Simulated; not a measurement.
Computed results, one entry a study.

### SiBi (built on the sites of a database entry of SnSb): from the cell to its phonons

Symmetry: Fm-3m, No. 225, cubic system. The conventional cell has a = 5.798 Å, b = 5.798 Å, c = 5.798 Å, α = 90.00°, β = 90.00°, γ = 90.00°. Si has 6 Bi at 2.90 Å nearest. Nearest to Bi lie 6 Si at 2.90 Å. Farther neighbours are not listed.

| Item | Value |
| --- | --- |
| method | DFT PBEsol, scalar-relativistic, plane waves, PAW |
| program | unnamed code |
| settings of one run | cutoff 420 eV, 12×12×12 k-mesh, 4×4×4 q-mesh, Methfessel-Paxton occupations, smearing width 0.15 eV |
| cost | 2 runs, 4.5 min in all on 4 threads of Arm Neoverse V1, shared host (the runs of this entry) |
| notes | The structure was built from a prototype and need not be the compound’s stable phase. The program’s warnings: eigensolver not converged. With no gap, or one that is small against the smearing, the frequencies hang on the k mesh and the smearing, most of all near Kohn anomalies. The phonon runs are without spin polarisation, although the cell has an odd electron count. Spin-orbit coupling is left out, which can matter for the heavy elements here. A phonon run warned that its eigensolver left some bands unconverged in a pass. The starting cell was built on a prototype and not taken from a measurement, so the phase need not exist. These are harmonic frequencies at zero temperature: anharmonic shifts, linewidths and thermal expansion are left out. |
| space group (within 0.01 Å) | Fm-3m |
| volume per atom | 24.4 Å³ |
| electronic character | no gap on this mesh |
| highest optical mode at the zone centre (no LO-TO term) | 139 cm⁻¹ |
| lowest optical zone-centre mode | 139 cm⁻¹ |
| lowest mode on the q mesh (acoustic modes at Γ apart) | 26.7 cm⁻¹ |
| highest frequency on the path or at a solved wavevector | 254 cm⁻¹ |
| zero-point energy per atom | 23.3 meV |
| heat capacity at 300 K | 24.0 J/(mol atoms K) |
| vibrational entropy at 300 K | 42.4 J/(mol atoms K) |
| Debye temperature (second moment) | 263 K |
| imaginary modes on the 4×4×4 q mesh | none |

The structure is a minimum as far as tested: no mode is imaginary at the 8 irreducible wavevectors of the 4×4×4 mesh, and the softest away from the acoustic zeros lies at 27 cm⁻¹. The optical modes at Γ form one degenerate level at 139 cm⁻¹.

[Hosts, paths, dates, database ids (printed as entryN), source tags and the programs' standing remarks are cut or masked in the printed files.]
